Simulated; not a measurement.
Computed results, one entry a study.

Ag(110) / 5.5 Å vacuum / Al(110): current against voltage. The cell holds 34 atoms: 17 Ag and 17 Al. Cell: a = 2.889 Å, b = 4.086 Å, c = 65.087 Å, α = 90.0°, β = 90.0°, γ = 90.0°. It derives from Ag and Al. Regions: left lead, 17 atoms (17 Ag); right lead, 17 atoms (17 Al). Vacuum lies along c. The calculation used plane-wave DFT, PBE, PAW files; density and current solved under bias between two reservoirs (Landauer), atoms on ideal sites (and 1 further level or step), with cutoff 420 eV, 7×5×1 k-mesh, Fermi-Dirac occupations, smearing width 0.1 eV, left face Ag(110), right face Al(110), gap 5.5 A, plane to plane in one of its runs. The conductance at 0 V is 2.5e13 S/m², the current density at -1 V is -2.07e13 A/m² and the current density at -0.5 V is -1.04e13 A/m². The current density at 0.5 V is 9.46e12 A/m² and the current density at 1 V is 1.93e13 A/m². The voltage drop at 1 V is 0.983 V. It took 1 run, 24 min in all on 4 threads of Arm Neoverse V2, shared host (the runs of this entry). The junction passes 1.9e13 A/m² at 1 V and has a conductance of 2.5e13 S/m² at 0 V. With 0.038 G0 per surface cell the junction is in the tunnelling regime. The program's warnings: xc potential rough in thin density.

[Hosts, paths, dates, database ids (printed as entryN), source tags and the programs' standing remarks are cut or masked in the printed files.]
